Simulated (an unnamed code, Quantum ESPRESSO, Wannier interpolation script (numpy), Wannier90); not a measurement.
## free-standing triangular Os monolayer, spacing 3.069 A: anisotropy of the anomalous Hall effect

The moments of free-standing triangular Os monolayer, spacing 3.069 A are set along different axes. Does the Hall vector follow them, and does its size change?

Program: the unnamed code. Level of theory: PBE, plane waves, spinors with spin–orbit coupling; Wannier interpolation. Results are calculated unless marked as measured.

### 1. Starting point

The cell holds 1 atom: 1 Os. Its edges and angles: a = 3.069 Å, b = 3.069 Å, c = 14.000 Å, α = 90.0°, β = 90.0°, γ = 120.0°. model lattice. Vacuum lies along c.

 

### 2. The state with spin–orbit coupling, the unnamed code

Without spin–orbit coupling the anomalous Hall conductivity of a collinear magnet vanishes, so the run uses two-component states. It also sets the energy scale for the windows of the Wannier step. With the coupling on, the direction of the moments lowers the symmetry and decides which components may be finite. A path through the zone is solved too, as a test for the model.

Starting order: parallel moments, majority spin along (0.00, 0.00, 1.00).

input.yaml reads:

```yaml
crystal:
  lattice:
    - [3.069, 0.0, 0.0]
    - [-1.5345, 2.657832, 0.0]
    - [0.0, 0.0, 14.0]
  atoms:
    - { symbol: Os, position: [0.0, 0.0, 0.5], spin: 1.0, spin_axis: [0.0, 0.0, 1.0] }
kpoints:
  mp_grid: { grid: [8, 8, 1] }
  band_path:
    path:
      - [0.0, 0.0, 0.0]
      - [0.4999999975, 3.4e-09, 0.0]
      - [0.3333333317, 0.3333333384, 0.0]
      - [0.0, 0.0, 0.0]
    npoints: 15
scf:
  occupations: { method: fermi_dirac, width: 0.05 }
  n_extra_bands: 12
  max_iter: 120
hamiltonian:
  xc: pbe
  pseudopotentials: { kind: nc_fr }
magnetization:
  noncollinear: true
  spin_orbit: true
basis:
  ecutwfc: 810.0
output:
  write_bands: true
  eigenvalues: true
checkpoint:
  write: ck
```

The run is started by

```
> dft run input.yaml --threads 2 --pin off --max-ram 6144MiB --backend cpu --events-out ev --progress --plain --runs-dir out
```

Numbers of over 12 decimals in the logs are rounded to 6 here.

Log:

```text
Warning: basis.ecutwfc = 810 eV is below the records' recommended 1006.821291 eV, and the density's cutoff is lower with it unless basis.ecutrho_ratio is high enough to keep the records' density cutoff: compare with a run at a higher cutoff
scf.n_extra_bands = 12 over 16 filled bands (N_el = 16.0): the run solves 28 bands
Engine: dft, aarch64-unknown-linux-gnu
Pseudopotentials: kind: nc_fr
[...]
k-point 0: bands = [... 12 lower, -2.4495, -2.3593, -2.3245, -1.4978, -1.0380, -1.0196, -0.2298, -0.2280, ... 8 higher]
  k-point 1: bands = [... 12 lower, -2.5716, -2.4482, -2.2385, -1.5557, -1.3460, -0.9998, -0.9647, 0.0000, ... 8 higher]
  k-point 2: bands = [... 12 lower, -3.1117, -2.5312, -1.8718, -1.7720, -1.4993, -0.8695, -0.5583, -0.1794, ... 8 higher]
  k-point 9: bands = [... 12 lower, -2.6338, -2.5430, -2.0921, -1.7595, -1.3570, -0.2956, 2.7510, 3.5880, ... 8 higher]
[key lines of the parts left out:]
SCF converged after 13 iterations
Magnetization: |M| = 2.0570 μB,  M = (-0.0000, +0.0000, +2.0570) μB
Free energy (F): -2754.315863 eV
Fermi energy:    -1.230321 eV
```

Run time: 43 s. Hardware: 2 threads of Arm Neoverse V1, shared host; peak memory 0.67 GiB; 84 s of CPU time.

Numbers from this step:

- Fermi energy: -1.230 eV
- magnetization: 2.057 μB

The run ends ferromagnetic, in the typed pattern.

The cutoff lies under the one recommended for these potentials, to save time; total energies need not be converged at it.

### 3. Overlaps and projections

Hall sums need up to millions of k-points, far too many to solve directly. Wannier functions carry the Hamiltonian from a coarse mesh to any point. States in the frozen window are kept exactly on the mesh, and the wide outer window gives the s and p orbitals states to project on.

Trial orbitals: Os 6s, Os 6p and Os 5d (18 spinor functions). The windows are counted from the Fermi energy of the run before: outer to 38.0 eV above it, frozen to 3.0 eV.

input.yaml, the sections that differ from step 2:

```yaml
kpoints:
  mp_grid: { grid: [8, 8, 1] }
checkpoint:
  read: ck
  post_process_only: true
output:
  wannier:
    kmesh: [5, 5, 1]
    projections:
      - { species: Os, l: s, shell: 6 }
      - { species: Os, l: p, shell: 6 }
      - { species: Os, l: d, shell: 5 }
    seedname: w
    disentanglement:
      window: [-7.07, 36.77]
      frozen_window: [-7.07, 1.77]
      conv_tol: 1.0e-07
      mix: 1.0
    minimise: true
    conv_tol: 1.0e-05
    max_iter: 1500
    write_tb: true
    ahc: { kmesh: [20, 20, 1], sigma_tolerance_s_per_cm: 10.0 }
# crystal, scf, hamiltonian, magnetization, basis: as in step 2
```

Log:

```text
[...]
Os: the file doesn't list 6p, so it is added from the neutral free atom
[...]
Crystal: 1 atoms, lattice volume = 114.196 Å³
Basis set: ecut = 810 eV, 5939 PW (Γ)
Bands: 28, of which v1, the nominal top of the filled ones, is band 16 counted from 1 (15 counted from 0)
Symmetry: 12 space group operations + 12 with time reversal
[...]
k-points: 10 of 64 (time reversal used)
[...]
Wannier search: line search 1 of at most 1500: gauge-dependent spread (as the search counts it) 11.5752729 Å², largest recent change 2.4e0 Å² and fall left 6.6e-2 Å² against conv_tol 1.0e-5 Å², 0 stops escaped
WARN: <dir> by an estimate from the overlaps, the levels of the selected subspace lie 0.034 eV from the frozen bands on average, midway between mesh points. Up to 0.02 eV counts as a good interpolation. More projections, another frozen window or a finer output.wannier.kmesh can bring them closer
[key lines of the parts left out:]
Magnetization: |M| = 2.0570 μB,  M = (-0.0000, -0.0000, +2.0570) μB
Free energy (F): -2754.315863 eV
Fermi energy:    -1.230321 eV
```

Run time: 3.9 min. Hardware: 2 threads; peak memory 1.6 GiB; 7.6 min of CPU time.

Numbers from this step:

* gauge-invariant spread: 17.16 Å²
* total spread: 21.66 Å²
* line searches of the spread: 80
* subspace iterations: 66
* mean miss of frozen states between mesh points: 0.03352 eV

### 4. Interpolation on dense meshes

Now the model is summed over the zone. Several meshes show the convergence; the finer ones use the symmetry of the state to skip equivalent points.

A script picks the subspace from the projections, lowers the spread by a short descent, and takes spin and orbital operators from the orthonormalised projections. Pairs of states closer than 0.02 eV are damped in the spin and orbital sums (the key broadening serves the optics alone). Meshes are rounded to multiples of the Wannier mesh, and the results are averaged over the point group, which imposes its zeros and equalities. The tops of the windows are set anew from the energies on the Wannier mesh. The key l_leaves_out drops the listed p shells from the orbital operator. The cell holds 14.0 Å along the normal, vacuum included. Logs give S/cm of that cell; tables and results give the sheet's conductance, and components with a current or field along the normal have no meaning. The axis is that of the majority spin, which the programs print as a positive magnetization.

berry.in reads:

```
seed = w
model = projections
fermi_energy = -1.23032
temperature = 200
threads = 2
electrons = 8
moments = 0.000 0.000 1.401
meshes = 60 60 1  130 130 1  195 195 1
reduce_mesh = true
outer_window = -7.07 36.73
frozen_window = -7.07 1.77
subspace_iterations = 15
spread_steps = 150
start = atomic
l_leaves_out = 2  # p shells of the metals
broadening = 0.2
plane = -0.5 -0.5 -0.0  1 0 0  0 1 0
plane_points = 61
node_window = 0.2
node_mesh = 14
tight_binding_limit = true
bands_file = bands.tsv
path = 0 0 0  0.5 3.4e-09 0  0.33333333 0.33333334 0  0 0 0
check_window = 1.5
```

The run is started by

```
> python berry.py berry.in
```

Log:

```text
Wannier interpolation of Berry-phase quantities

 bands 151, functions 18, k-points 25 (5 5 1), neighbours 8
 states in the outer window: 116 to 142; frozen: 10 to 14
 subspace: Omega_I = 16.7328 A^2 after 15 iterations; least singular value of the projections 1.22e-01; spread descent 150 steps; share on the trial orbitals 0.9477
 total spread 21.4232 A^2
   n      centre (A)                     spread (A^2)
   1    0.3151    0.4287    6.6660     1.1726
   2    0.1526   -0.5221    6.7558     1.1386
   3    0.3337    0.3702    7.5697     1.2777
   4    0.3217   -0.3537    7.5995     1.1973
   5   -0.3929    0.3587    6.7448     1.1484
   6   -0.4278   -0.2651    6.7355     1.1317
[...]
sums are averaged over 24 operations of the point group (12 with time reversal)
 Fermi level of the model for 8 electrons at 200 K: -1.2389 eV (-9 meV from the typed one)

 bands on the path within 1.5 eV of the Fermi level: miss against the run's own, r.m.s. 31.0 meV, largest 220 meV (620 levels)
 model ready after 7 s

 anomalous Hall conductivity at the Fermi level (S/cm)
   mesh            T = 0: yz          zx          xy    |  T: yz          zx          xy       seconds   points summed
   60   60    1          0.0         0.0      -242.4  |         0.0         0.0      -225.6       1.2      3600
  130  130    1          0.0         0.0      -212.0  |         0.0         0.0      -235.9       0.6      1750
  195  195    1          0.0         0.0      -206.2  |         0.0         0.0      -231.8       1.2      3675
 mesh 60 60 1: spin Hall z:xy x:yz y:zx      30.2      -1.5      41.8; orbital     931.5    -301.0      52.3; Nernst   0.000   0.000   0.471
 mesh 130 130 1: spin Hall z:xy x:yz y:zx      26.4      -1.9      42.8; orbital     933.6    -301.5      57.1; Nernst   0.000   0.000   0.725
 mesh 195 195 1: spin Hall z:xy x:yz y:zx      27.8      -2.0      42.6; orbital     934.4    -301.6      56.4; Nernst   0.000   0.000   0.667
 without the off-diagonal position elements, mesh 130 130 1, at T:         0.0         0.0      -242.8
 largest part removed by the averaging on the shifted mesh 60 60 1 (noise of model and mesh): ahc 0, shc 48, ohc 81

 at the Fermi level, T = 200 K: states below 8.000, density of states 1.530 /eV a cell
 anomalous Nernst conductivity yz zx xy (A/(m K)):     0.000     0.000     0.667
 plasma energies xx yy zz (eV):    4.127    4.127    0.000
 spin moment of the model (muB):    0.000    0.000    1.904
 orbital moment about the atoms (muB):   0.0000   0.0000   0.3961
 spin Hall conductivity ((hbar/e) S/cm); rows current, columns field
   x         0.0        0.0        0.0
             0.0        0.0       -2.0
             0.0      -42.6        0.0
   y         0.0        0.0        2.0
             0.0        0.0        0.0
            42.6        0.0        0.0
   z         0.0       27.8        0.0
           -27.8        0.0        0.0
             0.0        0.0        0.0
 orbital (atom-centred) Hall conductivity ((hbar/e) S/cm); rows current, columns field
   x         0.0        0.0        0.0
             0.0        0.0     -301.6
             0.0      -56.4        0.0
   y         0.0        0.0      301.6
             0.0        0.0        0.0
            56.4        0.0        0.0
   z         0.0      934.4        0.0
          -934.4        0.0        0.0
             0.0        0.0        0.0
[...]
curvature map on 61 x 61 points: largest |Omega| x y z (A^2)       14.0       14.1      344.0

 touching points of neighbouring bands within 0.2 eV: 0 found (0 s; the search isn't exhaustive)
    k (fractional)              lower band  E-EF (eV)  Chern number

 done after 11 s
```

Wall time 12 s (2 threads); peak memory 0.38 GiB.

The model follows the run's bands within 1.5 eV of the Fermi energy to 31 meV r.m.s. and 220 meV at worst, inside the 50 and 400 meV that were set as limits.

On the meshes from coarse to fine the Hall conductance at 200 K reads -0.815, -0.853 and -0.838 e²/h. The last step changes it by about 2 %, so at the Fermi energy the sum has settled for this model.

On the meshes from coarse to fine the spin Hall component z:xy at 200 K reads 0.109, 0.095 and 0.100 (hbar/e) e²/h. The value is small, and the last step changes it by about 0.005.

T = 200 K, mesh [195, 195, 1]. Table of anomalous Hall conductivity, xy by shift of the Fermi energy, zero at the neutral filling:

shift of the Fermi energy (eV), anomalous Hall conductivity, xy (e²/h) and a bar from the least value:
```
    -1.50       0.20 #########################
    -1.40       0.08 #########################
    -1.35       0.69 ############################
    -1.25       1.05 ##############################
    -1.20       0.67 ############################
    -1.10      -0.68 #####################
    -1.00      -0.46 ######################
    -0.95      -0.19 #######################
    -0.85       0.02 ########################
    -0.75       0.12 #########################
    -0.70      -0.24 #######################
    -0.60      -1.41 #################
    -0.55      -2.77 #########
    -0.45      -4.03 ###
    -0.35      -3.79 ####
    -0.30      -2.73 ##########
    -0.20       0.10 #########################
    -0.10       0.39 ##########################
    -0.05      -0.36 ######################
     0.00      -0.84 ####################
     0.05      -0.90 ####################
     0.10      -0.80 ####################
     0.20      -0.06 ########################
     0.30       0.18 #########################
     0.35      -0.78 ####################
     0.45      -1.81 ###############
     0.55      -3.12 ########
     0.60      -4.03 ###
     0.70      -4.27 #
     0.75      -4.24 ##
     0.85      -4.53 
     0.95      -2.06 #############
     1.00      -1.20 ##################
     1.10      -0.78 ####################
     1.20      -0.99 ###################
     1.25      -1.40 #################
     1.35      -1.65 ################
     1.40      -1.57 ################
     1.50      -1.10 ##################
```

T = 200 K, mesh [195, 195, 1]. The spin Hall conductivity, z:xy by shift of the Fermi energy, zero at the neutral filling:

```csv
shift of the Fermi energy (eV),"spin Hall conductivity, z:xy ((hbar/e) e²/h)"
-1.50,0.02
-1.40,0.186
-1.30,0.006
-1.20,0.879
-1.10,2.35
-1.00,2.10
-0.90,1.21
-0.80,0.758
-0.65,0.401
-0.55,0.201
-0.45,0.129
-0.35,0.026
-0.25,0.024
-0.15,0.172
-0.05,0.144
0.00,0.1
0.05,0.121
0.15,0.115
0.25,0.361
0.35,0.389
0.45,0.561
0.55,0.965
0.65,1.31
0.80,0.248
0.90,0.332
1.00,0.938
1.10,1.14
1.20,1.36
1.30,1.55
1.40,1.44
1.50,1.07
```

### 5. The state with spin–orbit coupling, the unnamed code

The moments are set along another axis, and the chain is run anew.

Starting order: parallel moments, majority spin along (1.00, 0.00, 0.00).

input.yaml, the sections that differ from step 3:

```yaml
crystal:
  lattice:
    - [3.069, 0.0, 0.0]
    - [-1.5345, 2.657832, 0.0]
    - [0.0, 0.0, 14.0]
  atoms:
    - { symbol: Os, position: [0.0, 0.0, 0.5], spin: 1.0, spin_axis: [1.0, 0.0, 0.0] }
kpoints:
  mp_grid: { grid: [8, 8, 1] }
  band_path:
    path:
      - [0.0, 0.0, 0.0]
      - [0.4999999975, 3.4e-09, 0.0]
      - [0.3333333317, 0.3333333384, 0.0]
      - [0.0, 0.0, 0.0]
    npoints: 15
output:
  write_bands: true
  eigenvalues: true
checkpoint:
  write: ck
# scf, hamiltonian, magnetization, basis: as in step 3
```

The run is started by

```
> dft run input.yaml --threads 2 --pin off --max-ram 6144MiB --backend cpu --events-out ev --progress --plain --runs-dir out
```

Log:

```text
[...]
Crystal: 1 atoms, lattice volume = 114.196 Å³
Basis set: ecut = 810 eV, 5939 PW (Γ)
Bands: 28, of which v1, the nominal top of the filled ones, is band 16 counted from 1 (15 counted from 0)
Symmetry: 4 space group operations + 4 with time reversal
[...]
k-points: 21 of 64
Projection manifold: j_resolved (fully-relativistic pseudo-atomic orbitals)
[...]
k-point 0: bands = [... 12 lower, -2.9811, -2.0862, -1.7208, -1.7074, -1.3479, -0.9634, -0.2273, 0.1064, ... 8 higher]
  k-point 1: bands = [... 12 lower, -2.8045, -2.0595, -2.0575, -1.8067, -1.4378, -0.9435, -0.7121, -0.0131, ... 8 higher]
  k-point 2: bands = [... 12 lower, -2.6745, -2.5906, -2.1816, -1.5978, -1.2468, -0.7418, -0.6816, -0.1264, ... 8 higher]
  k-point 20: bands = [... 12 lower, -2.8294, -2.4857, -2.2510, -2.0589, -1.0827, -0.2877, 1.3888, 2.2089, ... 8 higher]
[key lines of the parts left out:]
SCF converged after 16 iterations
Magnetization: |M| = 2.1255 μB,  M = (+2.1255, +0.0000, -0.0000) μB
Free energy (F): -2754.261195 eV
Fermi energy:    -1.243719 eV
```

It took 68 s on 2 threads; peak memory 0.77 GiB; 2.2 min of CPU time.

Read from the output:

* Fermi energy: -1.244 eV
* magnetization: 2.126 μB

The run ends ferromagnetic, in the typed pattern.

[end of part 1 of 2]

[Logs and program files are shortened in this print: banners, set-up blocks, solver, clock and traceback lines can be left out without a mark of their own.]

[Logs are printed without paths, hosts, clocks, repeated set-up lines and the standing remarks that a program may print on its own settings, such as how far it seeks lower states.]

[Hosts, paths, dates, database ids (printed as entryN), source tags and the programs' standing remarks are cut or masked in the printed files.]

[Where a cell is said to come from a database of computed structures, the database is the Materials Project.]

[Lattice constants of own cells that a recipe calls measured were typed without a cited source.]

[This study's Quantum ESPRESSO runs used version 7.5.]
